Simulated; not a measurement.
# h-BN/fluorographene heterobilayer (74 atoms): taking the cell apart, part 3 of 3

Aim: the interaction energy between the two parts of h-BN/fluorographene heterobilayer (74 atoms) and its distance dependence.

Kohn-Sham DFT, PBE+D4, PAW (set soft_2), plane waves.

So far. Step 3 (Relaxation): The relaxation converged after 4 steps, 0.322 eV below its start, with a largest force component of 0.013 eV/Å. Step 6 (The upper part alone): The whole (-32454.754 eV) less the lower (-7054.020 eV) and the upper part (-25400.011 eV) leaves -0.724 eV.

**7. Upper part moved by +0.3 Å**

Moving the upper part rigidly maps the well in which it sits.

Contents of input.yaml:

```yaml
crystal:
  lattice:
    - [9.0175, 0.0, 0.0]
    - [-4.50875, 7.80938, 0.0]
    - [0.0, 0.0, 22.34]
  atoms:
    - { symbol: B, position: [0.25653, 0.89742, 0.35727] }
    - { symbol: "N", position: [0.20525, 0.71793, 0.35718] }
    - { symbol: B, position: [0.33345, 0.66666, 0.35706] }
    - { symbol: "N", position: [0.28215, 0.48716, 0.35695] }
    - { symbol: B, position: [0.56421, 0.97435, 0.35713] }
    - { symbol: "N", position: [0.51293, 0.79486, 0.35712] }
    [... 62 atom lines left out ...]
    - { symbol: F, position: [0.60797, 0.88754, 0.65571] }
    - { symbol: F, position: [0.60793, 0.7208, 0.51097] }
    - { symbol: C, position: [0.60806, 0.38752, 0.59431] }
    - { symbol: C, position: [0.60806, 0.22084, 0.57228] }
    - { symbol: F, position: [0.60808, 0.38755, 0.65569] }
    - { symbol: F, position: [0.60807, 0.22087, 0.51092] }
kpoints:
  mp_grid: { grid: [3, 3, 1] }
hamiltonian:
  xc: pbe
  dispersion: d4
scf:
  occupations: { method: fermi_dirac, width: 0.025 }
output:
  forces: true
  eigenvalues: true
```

Command:

```console
dft run input.yaml --threads 8 --pin off --max-ram 15872MiB --backend cpu --events-out ev --progress --plain --runs-dir out
```

Numbers of over 12 decimals in the logs are rounded to 6 here.

The log of the run:

```text
[...]
Crystal: 74 atoms, lattice volume = 1573.207 Å³
Basis set: ecut = 420 eV, 30675 PW (Γ), exchange–correlation on 128×128×300 points (8 copies of the dense FFT grid, shifted against one another)
Bands: 258, of which v1, the nominal top of the filled ones, is band 184 counted from 1 (183 counted from 0)
Symmetry: 1 space group operations
[...]
k-points: 5 of 9 (time reversal used)
[...]
SCF iter   1: F=—  HF=-32454.778490 eV  |F-HF|=—  |Δ(HF+E_count)|=         —  Δρ=4.86e-3  dr2=3.48e-1  ethr=1.77e-3  ⟨swp⟩=8.4  Hψ=5881  notcnv=0  defer=262
[...]
SCF iter   9: F=-32454.681867 eV  HF=-32454.681867 eV  |F-HF|=1.75e-8  |Δ(HF+E_count)|=   2.43e-7  Δρ=1.21e-6  dr2=1.36e-8  ethr=2.72e-11  ⟨swp⟩=18.0  Hψ=5402  notcnv=0
SCF 1 converged in 9 iterations: F = -32454.681867 eV  dr2 = 1.36e-8
[...]
SCF converged after 9 iterations
Free energy (F): -32454.681867 eV
[...]
Internal energy: -32454.681867 eV  (E = F + TS)
E sigma→0 (E₀):  -32454.681867 eV
Fermi energy:    -0.316042 eV
[...]
--- Forces (eV/Å), atoms counted from 1 ---
  atom   1  B     -0.00427107    -0.00283574     0.01652060
  atom   2  N     -0.00675410     0.00102359     0.00620290
  atom   3  B      0.00030475    -0.00359227     0.02243144
  atom   4  N      0.00203642     0.00125946     0.00942705
  atom   5  B      0.00047783    -0.00030636     0.02364760
  atom   6  N      0.00018361     0.00081544     0.00454860
  atom   7  B     -0.00045208    -0.00172964     0.02055644
  atom   8  N      0.00016927     0.00125729     0.00660272
  atom   9  B     -0.00018984     0.00022816     0.02606428
  atom  10  N      0.00328196     0.00052541     0.00714477
  atom  11  B      0.00113129    -0.00088190     0.02595676
  atom  12  N     -0.00281519     0.00111119     0.00657924
  atom  13  B     -0.00420748     0.00317949     0.02331047
  atom  14  N      0.00384634     0.00456936     0.00619473
[...]
atom  73  F      0.00263431    -0.00113256     0.00355140
  atom  74  F      0.00174922     0.00224665    -0.03924048
  max |Σ_I F_I| component: 2.89e-4 eV/Å
--- Band table (eV; the first three rows and the last of 5) ---
[...]
```

Run time: 42 s. Hardware: 8 threads of Arm Neoverse V1, shared host; peak memory 7.9 GiB; 5.5 min of CPU time.

Upper part moved by +0.3 Å: the energy stands 0.0726 eV above that of the reference.

**8. Upper part moved by -0.3 Å**

Another point of the curve.

Input and log are left out; they have the form of those shown for this kind of step.

It took 43 s on 8 threads of Arm Neoverse V1, shared host; peak memory 8 GiB; 5.6 min of CPU time.

Upper part moved by -0.3 Å: the energy stands 0.171 eV above that of the reference.

**9. Upper part moved by +0.8 Å**

Another point of the curve.

Changes to input.yaml since step 7:

```diff
@@ -13,8 +13,8 @@
     [... 62 atom lines left out ...]
-    - { symbol: F, position: [0.60797, 0.88754, 0.65571] }
-    - { symbol: F, position: [0.60793, 0.7208, 0.51097] }
-    - { symbol: C, position: [0.60806, 0.38752, 0.59431] }
-    - { symbol: C, position: [0.60806, 0.22084, 0.57228] }
-    - { symbol: F, position: [0.60808, 0.38755, 0.65569] }
-    - { symbol: F, position: [0.60807, 0.22087, 0.51092] }
+    - { symbol: F, position: [0.60797, 0.88754, 0.67809] }
+    - { symbol: F, position: [0.60793, 0.7208, 0.53335] }
+    - { symbol: C, position: [0.60806, 0.38752, 0.61669] }
+    - { symbol: C, position: [0.60806, 0.22084, 0.59466] }
+    - { symbol: F, position: [0.60808, 0.38755, 0.67807] }
+    - { symbol: F, position: [0.60807, 0.22087, 0.5333] }
 kpoints:
```

The log of the run:

```text
[...]
Crystal: 74 atoms, lattice volume = 1573.207 Å³
Basis set: ecut = 420 eV, 30675 PW (Γ), exchange–correlation on 128×128×300 points (8 copies of the dense FFT grid, shifted against one another)
Bands: 258, of which v1, the nominal top of the filled ones, is band 184 counted from 1 (183 counted from 0)
Symmetry: 1 space group operations
[...]
k-points: 5 of 9 (time reversal used)
[...]
SCF iter   1: F=—  HF=-32454.489060 eV  |F-HF|=—  |Δ(HF+E_count)|=         —  Δρ=4.80e-3  dr2=2.05e-1  ethr=1.77e-3  ⟨swp⟩=8.4  Hψ=5878  notcnv=0  defer=262
[...]
SCF iter   9: F=-32454.468010 eV  HF=-32454.468010 eV  |F-HF|=1.11e-8  |Δ(HF+E_count)|=   1.08e-7  Δρ=6.90e-7  dr2=3.44e-9  ethr=2.72e-11  ⟨swp⟩=8.0  Hψ=4021  notcnv=0
SCF 1 converged in 9 iterations: F = -32454.468010 eV  dr2 = 3.44e-9
[...]
SCF converged after 9 iterations
Free energy (F): -32454.468010 eV
[...]
Internal energy: -32454.468010 eV  (E = F + TS)
E sigma→0 (E₀):  -32454.468010 eV
Fermi energy:    -0.319838 eV
[...]
Σ components = -32454.468010   (vs F -32454.468010, Δ=0.00e0)
--- Forces (eV/Å), atoms counted from 1 ---
  atom   1  B     -0.00437176    -0.00274417     0.01890449
  atom   2  N     -0.00731580     0.00107430     0.00302121
  atom   3  B      0.00025246    -0.00432442     0.02570470
  atom   4  N      0.00192748     0.00178821     0.00701040
[...]
atom  74  F      0.00115253     0.00139571    -0.04065844
  max |Σ_I F_I| component: 5.30e-6 eV/Å
--- Band table (eV; the first three rows and the last of 5) ---
[...]
```

Wall time 48 s (8 threads); peak memory 7.9 GiB.

Upper part moved by +0.8 Å: the energy stands 0.286 eV above that of the reference.

**10. Upper part moved by +1.6 Å**

Another point of the curve.

Input and log are left out; they have the form of those shown for this kind of step.

Wall time 46 s (8 threads of Arm Neoverse V1, shared host); peak memory 7.9 GiB.

Upper part moved by +1.6 Å: the energy stands 0.520 eV above that of the reference.

**11. Interaction energy**

Whole cell less its two parts, each frozen at the geometry of the whole and solved in the same cell with the same functional, so that energy zeros cancel. The upper part is 'layer 2' and the lower part 'layer 1'. The nearest atoms of the two parts stand 3.15 Å apart. The face is 70.42 Å².

```tsv
functional	interaction energy (eV)	of it, the added dispersion term (eV)	per area (meV/Å²)	per area (J/m²)	per atom of the upper part (meV)
PBE+D4	-0.724	-0.856	-10.3	-0.16	-15.1
```

**12. Energy against separation**

The upper part is moved rigidly along the normal from its place in the reference.

```tsv
shift (Å)	energy change (eV)	per area (meV/Å²)	share of the binding lost (%)	gap (eV)
-0.3	0.171	2.43	-	1.25
+0.0	0.000	0.00	-	1.29
+0.3	0.073	1.03	10	1.31
+0.8	0.286	4.07	40	1.32
+1.6	0.520	7.39	72	1.32
```

**13. Levels of whole and parts**

```tsv
cell	gap (eV)	vacuum level at the upper face, over the highest filled level, or over E_F where no gap is given (eV)	moment (μB)
whole	1.29	5.78	no spin
lower part	4.68	5.80	no spin
upper part	3.21	7.70	no spin
```

**14. Outcome**

The parts bind with 10.3 meV/Å² (0.724 eV for the cell) at the level PBE+D4, the size of van der Waals binding between sheets. The added dispersion term contributes -0.856 eV, the functional itself 0.132 eV. The curvature over ±0.3 Å is 0.62×10²⁰ N/m³, and the energy rises faster on the near side. At +1.6 Å, 72 % of the binding is lost; the shift also narrows the vacuum to the periodic image. On the run's k-points the gap of the whole, 1.29 eV, lies 1.9 eV under the smaller of the parts', as staggered bands of the two parts or hybridisation would give.

Caveats: The parts are frozen, so the energy of their deformation isn't counted. No correction is made for dipoles across the vacuum, and the parts also feel their periodic images through it.

The DFT runs together took 7.4 min of wall time.

[Logs are printed without paths, hosts, clocks, repeated set-up lines and the standing remarks that a program may print on its own settings, such as how far it seeks lower states.]

[Hosts, paths, dates, database ids (printed as entryN), source tags and the programs' standing remarks are cut or masked in the printed files.]
